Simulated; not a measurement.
# Calculated records

```json
{"subject": "SnPb2 (model cell, started as antifluorite): from the cell to its phonons", "lattice_ang": [[0.0, 3.6901, 3.6901], [3.6901, 0.0, 3.6901], [3.6901, 3.6901, 0.0]], "atoms": [["Sn", 0.0, 0.0, 0.0], ["Pb", 0.25, 0.25, 0.25], ["Pb", 0.75, 0.75, 0.75]], "method": "DFT PBEsol, scalar-relativistic, plane waves, PAW", "program": "unnamed code", "settings_of_one_run": "cutoff 420 eV, 8×8×8 k-mesh, 2×2×2 q-mesh, Methfessel-Paxton occupations, smearing width 0.15 eV", "cost": "4 runs, 83 s in all on 4 threads of Intel Xeon Platinum 8259CL at 2.50GHz (Skylake/Cascade Lake), shared host (the runs of this entry)", "notes": "The structure was built from a prototype and need not be the compound’s stable phase. The program’s warnings: phonon interpolation lacks quadrupole term. With no gap, or one that is small against the smearing, the frequencies hang on the k mesh and the smearing, most of all near Kohn anomalies. Spin-orbit coupling is left out, which can matter for the heavy elements here. The starting cell was built on a prototype and not taken from a measurement, so the phase need not exist. These are harmonic frequencies at zero temperature: anharmonic shifts, linewidths and thermal expansion are left out.", "results": {"space_group_after_relaxation_within_0p01_a": "Fm-3m", "volume_per_atom": "33.5 Å³", "electronic_character": "no gap on this mesh", "highest_optical_mode_at_the_zone_centre_no_lo_to_term": "98.5 cm⁻¹", "lowest_optical_zone_centre_mode": "58.9 cm⁻¹", "lowest_mode_on_the_q_mesh_acoustic_modes_at_gamma_apart": "17.1 cm⁻¹", "highest_frequency_on_the_path_or_at_a_solved_wavevector": "101 cm⁻¹", "zero_point_energy_per_atom": "11 meV", "heat_capacity_at_300_k": "24.7 J/(mol atoms K)", "vibrational_entropy_at_300_k": "60.3 J/(mol atoms K)", "debye_temperature_second_moment": "122 K", "imaginary_modes_on_the_2x2x2_q_mesh": "none"}}
```

[Logs are printed without paths, hosts, clocks, repeated set-up lines and the standing remarks that a program may print on its own settings, such as how far it seeks lower states.]

[Hosts, paths, dates, database ids (printed as entryN), source tags and the programs' standing remarks are cut or masked in the printed files.]
